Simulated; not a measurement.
System: Ir wire along [100], 4 atoms a period.

The cell holds 4 atoms: 4 Ir. Its edges and angles: a = 8.735 Å, b = 8.735 Å, c = 3.789 Å, α = 90.0°, β = 90.0°, γ = 90.0°. Vacuum lies along a and b. The structure's axis is c.

```xyz
4
Lattice="8.7350 0.0000 0.0000 0.0000 8.7350 0.0000 0.0000 0.0000 3.7895" Properties=species:S:1:pos:R:3
Ir    3.5030    3.5030    0.0000
Ir    5.2320    5.2320    0.0000
Ir    3.5030    5.2320    1.8947
Ir    5.2320    3.5030    1.8947
```

Method: DFT PBE, plane waves, PAW; bands of a perfect wire; PAW set soft_1. Settings: cutoff 420 eV, 1×1×22 k-mesh, smearing width 0.05 eV, PAW set soft 1. Spin-orbit coupling is left out.

**Question.** Give the electronic bands at this level of theory.

An even count of 68 valence electrons could fill 34 bands, but bands overlap in energy here, so the system is a metal. Of the bands kept, 3 cross the Fermi level on this path.

The electronic bands at the labelled points (eV, zero at the Fermi level):

```tsv
point	band 31	band 32	band 33	band 34	band 35	band 36	band 37	band 38
Γ	-0.40	-0.23	-0.23	-0.21	-0.06	-0.06	0.16	0.16
halfway	-0.41	-0.41	-0.35	0.05	0.20	0.20	0.23	0.57
Z	-1.24	-1.24	-0.40	-0.40	0.39	0.39	0.47	0.47
```

The run (SCF, bands and DOS, PBE, Ir, 4 atoms, k-mesh 1×1×22, cutoff 420 eV) took 8.7 s on 4 threads of Arm Neoverse V1, shared host.

[Logs are printed without paths, hosts, clocks, repeated set-up lines and the standing remarks that a program may print on its own settings, such as how far it seeks lower states.]

[Hosts, paths, dates, database ids (printed as entryN), source tags and the programs' standing remarks are cut or masked in the printed files.]
